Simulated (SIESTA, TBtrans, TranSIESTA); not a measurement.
# Green-function transport: Cu chain with one bond drawn out by 0.3 Å, first of a series, part 4 of 5

How does the conductance change along a series of junctions, the first being Cu chain with one bond drawn out by 0.3 Å? The current runs along the third cell vector; the first and last atoms are layers of the leads.

SIESTA 5.4.2, TranSIESTA 5.4.2 and TBtrans 5.4.2; PBEsol, numerical atomic orbitals (DZP), PseudoDojo norm-conserving files converted to PSML; Green functions with half-infinite leads (the session's first sound run).

So far, conductance (G₀): step 4 (transmission at zero bias, case stretch 0.3 Å) 1.72; step 8 (another cell, case stretch 0.7 Å) 1.43; step 11 (another cell, case stretch 1.2 Å) 0.713.

In doubt: a PseudoDojo file used here is known to give poor structures and forces, which bears on pressures, cells, forces and phonons.

### Step 14. Transmission at zero bias, case stretch 1.8 Å

Level of this step: PBEsol, numerical atomic orbitals (DZP), PseudoDojo norm-conserving files converted to PSML; open system by non-equilibrium Green functions (TBtrans).

Changed here: stretch 1.8 Å. The self-consistent run for this step, of the same form as before, is left out; it ended after 48 cycles with 0.029 electron out of balance.

Contents of TBT.fdf:

```
TS.Voltage 0 eV
%block TBT.k
  1 0 0 0.0
  0 1 0 0.0
  0 0 1 0.0
%endblock TBT.k
%block TBT.Contour.line
  from -2.0125 eV to 2.0125 eV
  delta 0.025 eV
  method mid-rule
%endblock TBT.Contour.line
TBT.T.Bulk true
TBT.DOS.Gf true
TBT.T.Eig 3
TBT.Elecs.Eta 0.0001 eV
TBT.DOS.A true
TBT.Current.Orb true
%include DEV.fdf
```

The run is started by

```sh
OMP_NUM_THREADS=1 mpirun -n 4 tbtrans TBT.fdf > s3.tbt0.out
```

The program printed:

```text
[set-up: chosen lines alone; mixer, timer, moment and ruler lines and repeats of a warning are left out throughout]
                           *  WELCOME TO TBtrans  *
reinit: Reading from file TBT.fdf
reinit: System Label: DEV
tbt: Number of transport k-points = 1
tbt: Electronic temperature (reference)             =  300.0000 K
tbt: No applied bias
tbt:           >> Electrodes <<
tbt: >> Left
tbt:   Chemical shift                               =    0.000000 eV
tbt:   Electronic temperature                       =  300.000000 K
[...]
tbt:   Chemical shift                               =    0.000000 eV
tbt:   Electronic temperature                       =  300.000000 K
tbt:   Electrode self-energy imaginary Eta          =  0.1000E-03 eV
ts:              >> TBtrans contour <<
 Left principal cell is perfect!
 Right principal cell is perfect!
Region (4): [A]-device
  [ 5 -- 8 ]
  [ 1 -- 4 ]
  [ 5 -- 6 ]
  [ 9 -- 12 ]
  [ 7 -- 8 ]
Region (3): [TRI] device region
tbt: [memory] sum of electrode and sparse: 802.859 kB
tbt: Estimated file size of DEV.TBT.nc: 2.289 MB
[...]
Currents (ensure entire Fermi function window):
Left -> Right, V [V] / I [A]:  0.00000     V /  0.00000     A
Left -> Right, V [V] / P [W]:  0.00000     V /  0.00000     W
```

The job ended after 2.4 s (4 MPI ranks of Arm Neoverse V2, shared host; peak memory 0.21 GiB).

The conductance is 0.278 G0, 0.16 times that of the case stretch 0.3 Å.

### Step 15. Self-consistent junction under bias, case stretch 1.8 Å, bias 0.5 V

This step: PBEsol, numerical atomic orbitals (DZP), PseudoDojo norm-conserving files converted to PSML; open system by non-equilibrium Green functions (TranSIESTA 5.4.2).

At this level the bias starts from its own zero-bias density: 0.5 V.

Contents of DEV.fdf:

```
SystemLabel DEV
NumberOfAtoms 12
NumberOfSpecies 1
%block ChemicalSpeciesLabel
  1 29 Cu
%endblock ChemicalSpeciesLabel
LatticeConstant 1.0 Ang
%block LatticeVectors
  9.000000 0.000000 0.000000
  0.000000 9.000000 0.000000
  0.000000 0.000000 29.400000
%endblock LatticeVectors
AtomicCoordinatesFormat Ang
%block AtomicCoordinatesAndAtomicSpecies
  4.500000 4.500000 1.150000 1
  4.500000 4.500000 3.450000 1
  4.500000 4.500000 5.750000 1
  4.500000 4.500000 8.050000 1
  4.500000 4.500000 10.350000 1
  4.500000 4.500000 12.650000 1
  4.500000 4.500000 16.750000 1
  4.500000 4.500000 19.050000 1
  4.500000 4.500000 21.350000 1
  4.500000 4.500000 23.650000 1
  4.500000 4.500000 25.950000 1
  4.500000 4.500000 28.250000 1
%endblock AtomicCoordinatesAndAtomicSpecies
XC.Functional GGA
XC.Authors PBEsol
PAO.BasisSize DZP
PAO.EnergyShift 0.01 Ry
PAO.SplitNorm 0.15
Mesh.Cutoff 300 Ry
ElectronicTemperature 300 K
Spin non-polarized
MaxSCFIterations 120
SCF.MustConverge true
SCF.DM.Tolerance 0.002
SCF.H.Tolerance 0.03 eV
TS.SCF.DM.Tolerance 0.0001
TS.SCF.H.Tolerance 3.675e-04 Ry
SCF.Mixer.Method Pulay
SCF.Mixer.Weight 0.1
SCF.Mixer.History 4
WriteMullikenPop 1
%block kgrid.MonkhorstPack
  1 0 0 0.0
  0 1 0 0.0
  0 0 6 0.0
%endblock kgrid.MonkhorstPack
%block TS.Elecs
  Left
  Right
%endblock TS.Elecs
%block TS.Elec.Left
  HS ELEC.TSHS
  DM-init bulk
  chemical-potential Left
  semi-inf-direction -A3
  electrode-position 1
  bulk true
  Eta 0.0001 eV
  Out-of-core true
  tbt.Out-of-core false
%endblock TS.Elec.Left
%block TS.Elec.Right
  HS ELEC.TSHS
  DM-init bulk
  chemical-potential Right
  semi-inf-direction +A3
  electrode-position end -1
  bulk true
  Eta 0.0001 eV
  Out-of-core true
  tbt.Out-of-core false
%endblock TS.Elec.Right
%block TS.ChemPots
  Left
  Right
%endblock TS.ChemPots
%block TS.ChemPot.Left
  mu V/2
  contour.eq
    begin
      C-Left
      T-Left
    end
%endblock TS.ChemPot.Left
%block TS.Contour.C-Left
  part circle
  from -130.0 eV + V/2 to -10 kT + V/2
  points 40
  method g-legendre
%endblock TS.Contour.C-Left
%block TS.Contour.T-Left
  part tail
  from prev to inf
  points 10
  method g-fermi
%endblock TS.Contour.T-Left
%block TS.ChemPot.Right
  mu -V/2
  contour.eq
    begin
      C-Right
      T-Right
    end
%endblock TS.ChemPot.Right
%block TS.Contour.C-Right
  part circle
  from -130.0 eV - V/2 to -10 kT - V/2
  points 40
  method g-legendre
%endblock TS.Contour.C-Right
%block TS.Contour.T-Right
  part tail
  from prev to inf
  points 10
  method g-fermi
%endblock TS.Contour.T-Right
TS.Elecs.Neglect.Principal true
TS.Contours.Eq.Pole 2.5 eV
%block TS.Contours.nEq
  neq
%endblock TS.Contours.nEq
%block TS.Contour.nEq.neq
  part line
  from -|V|/2 - 5 kT to |V|/2 + 5 kT
  delta 0.02 eV
  method mid-rule
%endblock TS.Contour.nEq.neq
SaveElectrostaticPotential true
DM.UseSaveDM true
SolutionMethod transiesta
TS.Voltage 0.5 eV
TS.SCF.dQ.Converge false
TS.Contours.nEq.Eta 0.005 eV
```

The run is started by

```sh
OMP_NUM_THREADS=1 mpirun -n 4 siesta DEV.fdf > s3.scf0.5.out
```

The program printed:

```text
[...]
initatomlists: Number of atoms, orbitals, and projectors:     12   228   216
siesta: k-grid: Number of k-points = 4
ts: Voltage                                         =    0.5000 Volts
Attempting to read DM, EDM from TSDE file... Succeeded...
InitMesh: MESH = 96 x 96 x 320 = 2949120
[...]
iscf     Eharris(eV)        E_KS(eV)     FreeEng(eV)     dDmax    Ef(eV) dHmax(eV)
[...]
ts-scf:   26   -73533.390400   -73533.390756   -73533.390756  0.000137 -4.186912  0.002018
ts-q:    75.553    75.546     0.443    75.546     0.430 -0.280E-01
[...]
ts-q:    75.553    75.546     0.443    75.546     0.430 -0.278E-01
ts-scf:   29   -73533.390333   -73533.389795   -73533.389795  0.000069 -4.186912  0.002094
[...]
SCF Convergence by DM+H criterion
max |DM_out - DM_in|         :     0.0000694618
max |H_out - H_in|      (eV) :     0.0020939790
     Q(TS) - Q(dev)          :    -0.0277928543
SCF cycle converged after 29 iterations
Total charge                  [Q]  :    227.97221
Excess charge                [dQ]  : -2.77929E-02
siesta:         Total =  -61806.568014
siesta:         Fermi =      -4.186912
dhscf: Vacuum level (max, mean) =    0.342107   -0.028248 eV
Job completed
```

Elapsed: 19 s, on 4 MPI ranks; peak memory 0.98 GiB.

The open region is not held to a fixed charge; it ends 0.028 electron under neutrality, which is small.

### Step 16. Transmission and current under bias, case stretch 1.8 Å, bias 0.5 V

This step: PBEsol, numerical atomic orbitals (DZP), PseudoDojo norm-conserving files converted to PSML; open system by non-equilibrium Green functions (TBtrans 5.4.2).

TBT.fdf: that of step 14 with these lines changed.

```diff
@@ -1,2 +1,2 @@
-TS.Voltage 0 eV
+TS.Voltage 0.5 eV
 %block TBT.k
```

The run is started by

```sh
OMP_NUM_THREADS=1 mpirun -n 4 tbtrans TBT.fdf > s3.tbt0.5.out
```

The program printed:

```text
[set-up: chosen lines alone; mixer, timer, moment and ruler lines and repeats of a warning are left out throughout]
                           *  WELCOME TO TBtrans  *
reinit: Reading from file TBT.fdf
reinit: System Label: DEV
tbt: Number of transport k-points = 1
tbt: Electronic temperature (reference)             =  300.0000 K
tbt: Voltage                                        =    0.5000 Volts
tbt:           >> Electrodes <<
tbt: >> Left
tbt:   Chemical shift                               =    0.250000 eV
tbt:   Electronic temperature                       =  300.000000 K
[...]
tbt:   Chemical shift                               =   -0.250000 eV
tbt:   Electronic temperature                       =  300.000000 K
tbt:   Electrode self-energy imaginary Eta          =  0.1000E-03 eV
ts:              >> TBtrans contour <<
 Left principal cell is perfect!
 Right principal cell is perfect!
Region (4): [A]-device
  [ 5 -- 8 ]
  [ 1 -- 4 ]
  [ 5 -- 6 ]
  [ 9 -- 12 ]
  [ 7 -- 8 ]
Region (3): [TRI] device region
tbt: [memory] sum of electrode and sparse: 802.859 kB
tbt: Estimated file size of DEV.TBT.nc: 2.289 MB
[...]
Currents (ensure entire Fermi function window):
Left -> Right, V [V] / I [A]: 0.500000     V / 0.570978E-05 A
Left -> Right, V [V] / P [W]: 0.500000     V / -.136535E-05 W
```

Run time: 2.4 s. Hardware: 4 MPI ranks; peak memory 0.21 GiB.

The current is 11.4 μA for both spins, so I/V is 0.295 G0. TBtrans prints one spin, half of that. By hand: Landauer's sum over the window from -0.25 to 0.25 eV: T at five even points is 0.245, 0.276, 0.303, 0.335, 0.310, Simpson's rule gives a mean of 0.300, and I ≈ 77.48 µS × 0.300 × 0.5 V = 11.6 μA, with sharp Fermi edges.

### Step 17. Transmission at zero bias, case stretch 2.5 Å

Changed here: stretch 2.5 Å. The self-consistent run for this step, of the same form as before, is left out; it ended after 40 cycles with 0.036 electron out of balance.

TBT.fdf: that of step 16 with these lines changed.

```diff
@@ -1,2 +1,2 @@
-TS.Voltage 0.5 eV
+TS.Voltage 0 eV
 %block TBT.k
```

The run is started by

```sh
OMP_NUM_THREADS=1 mpirun -n 4 tbtrans TBT.fdf > s4.tbt0.out
```

The program printed:

```text
[set-up: chosen lines alone; mixer, timer, moment and ruler lines and repeats of a warning are left out throughout]
                           *  WELCOME TO TBtrans  *
reinit: Reading from file TBT.fdf
reinit: System Label: DEV
tbt: Number of transport k-points = 1
tbt: Electronic temperature (reference)             =  300.0000 K
tbt: No applied bias
tbt:           >> Electrodes <<
tbt: >> Left
tbt:   Chemical shift                               =    0.000000 eV
tbt:   Electronic temperature                       =  300.000000 K
[...]
tbt:   Chemical shift                               =    0.000000 eV
tbt:   Electronic temperature                       =  300.000000 K
tbt:   Electrode self-energy imaginary Eta          =  0.1000E-03 eV
ts:              >> TBtrans contour <<
 Left principal cell is perfect!
 Right principal cell is perfect!
Region (4): [A]-device
  [ 5 -- 8 ]
  [ 1 -- 4 ]
  [ 5 -- 6 ]
  [ 9 -- 12 ]
  [ 7 -- 8 ]
Region (4): [TRI] device region
tbt: [memory] sum of electrode and sparse: 783.766 kB
tbt: Estimated file size of DEV.TBT.nc: 2.056 MB
[...]
Currents (ensure entire Fermi function window):
Left -> Right, V [V] / I [A]:  0.00000     V /  0.00000     A
Left -> Right, V [V] / P [W]:  0.00000     V /  0.00000     W
```

It took 2.4 s on 4 MPI ranks; peak memory 0.21 GiB.

The conductance is 0.0937 G0, 0.055 times that of the case stretch 0.3 Å.

### Step 18. The open system under bias, case stretch 2.5 Å, bias 0.5 V

This step: PBEsol, numerical atomic orbitals (DZP), PseudoDojo norm-conserving files converted to PSML; open system by non-equilibrium Green functions (TranSIESTA 5.4.2).

At this level the bias starts from its own zero-bias density: 0.5 V.

DEV.fdf: that of step 15 with these lines changed.

```diff
@@ -10,3 +10,3 @@
   0.000000 9.000000 0.000000
-  0.000000 0.000000 29.400000
+  0.000000 0.000000 30.100000
 %endblock LatticeVectors
@@ -20,8 +20,8 @@
   4.500000 4.500000 12.650000 1
-  4.500000 4.500000 16.750000 1
-  4.500000 4.500000 19.050000 1
-  4.500000 4.500000 21.350000 1
-  4.500000 4.500000 23.650000 1
-  4.500000 4.500000 25.950000 1
-  4.500000 4.500000 28.250000 1
+  4.500000 4.500000 17.450000 1
+  4.500000 4.500000 19.750000 1
+  4.500000 4.500000 22.050000 1
+  4.500000 4.500000 24.350000 1
+  4.500000 4.500000 26.650000 1
+  4.500000 4.500000 28.950000 1
 %endblock AtomicCoordinatesAndAtomicSpecies
@@ -48,3 +48,3 @@
   0 1 0 0.0
-  0 0 6 0.0
+  0 0 5 0.0
 %endblock kgrid.MonkhorstPack
```

The run is started by

```sh
OMP_NUM_THREADS=1 mpirun -n 4 siesta DEV.fdf > s4.scf0.5.out
```

The program printed:

```text
[...]
initatomlists: Number of atoms, orbitals, and projectors:     12   228   216
siesta: k-grid: Number of k-points = 3
ts: Voltage                                         =    0.5000 Volts
Attempting to read DM, EDM from TSDE file... Succeeded...
InitMesh: MESH = 96 x 96 x 320 = 2949120
[...]
iscf     Eharris(eV)        E_KS(eV)     FreeEng(eV)     dDmax    Ef(eV) dHmax(eV)
[...]
ts-scf:   41   -73533.318738   -73533.326003   -73533.326003  0.000563 -4.188337  0.009011
ts-q:    75.552    75.546     0.437    75.546     0.428 -0.360E-01
[...]
ts-q:    75.552    75.546     0.437    75.546     0.428 -0.360E-01
ts-scf:   44   -73533.324163   -73533.324917   -73533.324917  0.000074 -4.188337  0.001392
[...]
SCF Convergence by DM+H criterion
max |DM_out - DM_in|         :     0.0000741611
max |H_out - H_in|      (eV) :     0.0013923599
     Q(TS) - Q(dev)          :    -0.0360471683
SCF cycle converged after 44 iterations
Total charge                  [Q]  :    227.96395
Excess charge                [dQ]  : -3.60472E-02
siesta:         Total =  -61806.503136
siesta:         Fermi =      -4.188337
dhscf: Vacuum level (max, mean) =    0.342114   -0.073891 eV
Job completed
```

The job ended after 26 s (4 MPI ranks; peak memory 0.98 GiB).

The open region is not held to a fixed charge; it ends 0.036 electron under neutrality, which can shift levels.

### Step 19. Transmission and current under bias, case stretch 2.5 Å, bias 0.5 V

This step: PBEsol, numerical atomic orbitals (DZP), PseudoDojo norm-conserving files converted to PSML; open system by non-equilibrium Green functions (TBtrans 5.4.2).

TBT.fdf: that of step 17 with these lines changed.

```diff
@@ -1,2 +1,2 @@
-TS.Voltage 0 eV
+TS.Voltage 0.5 eV
 %block TBT.k
```

The run is started by

```sh
OMP_NUM_THREADS=1 mpirun -n 4 tbtrans TBT.fdf > s4.tbt0.5.out
```

The program printed:

```text
[set-up: chosen lines alone; mixer, timer, moment and ruler lines and repeats of a warning are left out throughout]
                           *  WELCOME TO TBtrans  *
reinit: Reading from file TBT.fdf
reinit: System Label: DEV
tbt: Number of transport k-points = 1
tbt: Electronic temperature (reference)             =  300.0000 K
tbt: Voltage                                        =    0.5000 Volts
tbt:           >> Electrodes <<
tbt: >> Left
tbt:   Chemical shift                               =    0.250000 eV
tbt:   Electronic temperature                       =  300.000000 K
[...]
tbt:   Chemical shift                               =   -0.250000 eV
tbt:   Electronic temperature                       =  300.000000 K
tbt:   Electrode self-energy imaginary Eta          =  0.1000E-03 eV
ts:              >> TBtrans contour <<
 Left principal cell is perfect!
 Right principal cell is perfect!
Region (4): [A]-device
  [ 5 -- 8 ]
  [ 1 -- 4 ]
  [ 5 -- 6 ]
  [ 9 -- 12 ]
  [ 7 -- 8 ]
Region (4): [TRI] device region
tbt: [memory] sum of electrode and sparse: 783.766 kB
tbt: Estimated file size of DEV.TBT.nc: 2.056 MB
[...]
Currents (ensure entire Fermi function window):
Left -> Right, V [V] / I [A]: 0.500000     V / 0.179154E-05 A
Left -> Right, V [V] / P [W]: 0.500000     V / -.431406E-06 W
```

Elapsed: 2.4 s, on 4 MPI ranks; peak memory 0.22 GiB.

The current is 3.58 μA for both spins, so I/V is 0.0925 G0. TBtrans prints one spin, half of that. By hand: Landauer's sum over the window from -0.25 to 0.25 eV: T at five even points is 0.0805, 0.0882, 0.0939, 0.0992, 0.0981, Simpson's rule gives a mean of 0.0930, and I ≈ 77.48 µS × 0.0930 × 0.5 V = 3.60 μA, with sharp Fermi edges.

### Step 20. T(E) at 0 V, case stretch 3.2 Å

Changed here: stretch 3.2 Å. The self-consistent run for this step, of the same form as before, is left out; it ended after 44 cycles with 0.040 electron out of balance.

TBT.fdf: that of step 19 with these lines changed.

```diff
@@ -1,2 +1,2 @@
-TS.Voltage 0.5 eV
+TS.Voltage 0 eV
 %block TBT.k
```

The run is started by

```sh
OMP_NUM_THREADS=1 mpirun -n 4 tbtrans TBT.fdf > s5.tbt0.out
```

The program printed:

```text
[set-up: chosen lines alone; mixer, timer, moment and ruler lines and repeats of a warning are left out throughout]
                           *  WELCOME TO TBtrans  *
reinit: Reading from file TBT.fdf
reinit: System Label: DEV
tbt: Number of transport k-points = 1
tbt: Electronic temperature (reference)             =  300.0000 K
tbt: No applied bias
tbt:           >> Electrodes <<
tbt: >> Left
tbt:   Chemical shift                               =    0.000000 eV
tbt:   Electronic temperature                       =  300.000000 K
[...]
tbt:   Chemical shift                               =    0.000000 eV
tbt:   Electronic temperature                       =  300.000000 K
tbt:   Electrode self-energy imaginary Eta          =  0.1000E-03 eV
ts:              >> TBtrans contour <<
 Left principal cell is perfect!
 Right principal cell is perfect!
Region (4): [A]-device
  [ 5 -- 8 ]
  [ 1 -- 4 ]
  [ 5 -- 6 ]
  [ 9 -- 12 ]
  [ 7 -- 8 ]
Region (4): [TRI] device region
tbt: [memory] sum of electrode and sparse: 779.703 kB
tbt: Estimated file size of DEV.TBT.nc: 2.007 MB
[...]
Currents (ensure entire Fermi function window):
Left -> Right, V [V] / I [A]:  0.00000     V /  0.00000     A
Left -> Right, V [V] / P [W]:  0.00000     V /  0.00000     W
```

Elapsed: 2.4 s, on 4 MPI ranks; peak memory 0.22 GiB.

The conductance is 0.00928 G0, 0.0054 times that of the case stretch 0.3 Å.

### Step 21. The series together

The series side by side:

| case | conductance (G₀) | thermopower (μV/K) |
| --- | --- | --- |
| stretch 0.3 Å | 1.716 | 69.84 |
| stretch 0.7 Å | 1.432 | 61.53 |
| stretch 1.2 Å | 0.7125 | 29.23 |
| stretch 1.8 Å | 0.2783 | 6.290 |
| stretch 2.5 Å | 0.09367 | 0.2464 |
| stretch 3.2 Å | 0.009277 | 0.3007 |

The runs together. The transmission by energy, zero at the Fermi level:

| energy (eV) | stretch 0.3 Å | stretch 0.7 Å | stretch 1.2 Å | stretch 1.8 Å | stretch 2.5 Å | stretch 3.2 Å |
| --- | --- | --- | --- | --- | --- | --- |
| -2.000 | 0.853 | 0.438 | 0.148 | 0.0323 | 0.00367 | 1.8e-4 |
| -1.800 | 0.879 | 0.503 | 0.190 | 0.0451 | 0.00553 | 2.9e-4 |
| -1.600 | 0.898 | 0.558 | 0.232 | 0.0594 | 0.00772 | 4.3e-4 |
| -1.400 | 0.969 | 0.609 | 0.276 | 0.0746 | 0.0101 | 5.9e-4 |
| -1.200 | 1.31 | 0.658 | 0.318 | 0.0919 | 0.0129 | 7.8e-4 |
| -1.000 | 2.01 | 0.771 | 0.387 | 0.132 | 0.0255 | 0.00207 |
| -0.800 | 2.61 | 0.919 | 0.439 | 0.167 | 0.0391 | 0.00361 |
| -0.600 | 3.06 | 1.16 | 0.511 | 0.213 | 0.0590 | 0.00585 |
| -0.400 | 3.49 | 1.51 | 0.615 | 0.270 | 0.0802 | 0.00805 |
| -0.200 | 3.69 | 2.14 | 0.794 | 0.344 | 0.0946 | 0.00922 |
| -0.100 | 3.85 | 2.85 | 1.10 | 0.497 | 0.110 | 0.00990 |
| -0.025 | 2.94 | 2.47 | 1.02 | 0.299 | 0.0934 | 0.00925 |
| 0.000 | 0.973 | 0.847 | 0.542 | 0.258 | 0.0928 | 0.00925 |
| 0.200 | 0.983 | 0.891 | 0.629 | 0.308 | 0.0971 | 0.00939 |
| 0.400 | 0.987 | 0.911 | 0.673 | 0.338 | 0.101 | 0.00958 |
| 0.600 | 0.989 | 0.923 | 0.705 | 0.363 | 0.105 | 0.00991 |
| 0.800 | 0.991 | 0.933 | 0.732 | 0.388 | 0.110 | 0.0104 |
| 1.000 | 0.993 | 0.943 | 0.759 | 0.415 | 0.118 | 0.0111 |
| 1.200 | 0.994 | 0.952 | 0.786 | 0.446 | 0.127 | 0.0120 |
| 1.400 | 0.996 | 0.961 | 0.814 | 0.480 | 0.138 | 0.0132 |
| 1.600 | 0.997 | 0.970 | 0.844 | 0.520 | 0.152 | 0.0146 |
| 1.800 | 0.998 | 0.979 | 0.874 | 0.565 | 0.170 | 0.0165 |
| 2.000 | 0.999 | 0.987 | 0.905 | 0.616 | 0.191 | 0.0187 |

(Continued in part 5 of 5.)

[Logs are printed without paths, hosts, clocks, repeated set-up lines and the standing remarks that a program may print on its own settings, such as how far it seeks lower states.]

[Hosts, paths, dates, database ids (printed as entryN), source tags and the programs' standing remarks are cut or masked in the printed files.]

[The hand estimate by Mott's formula is printed only where it lies within 25 % of the full integral.]
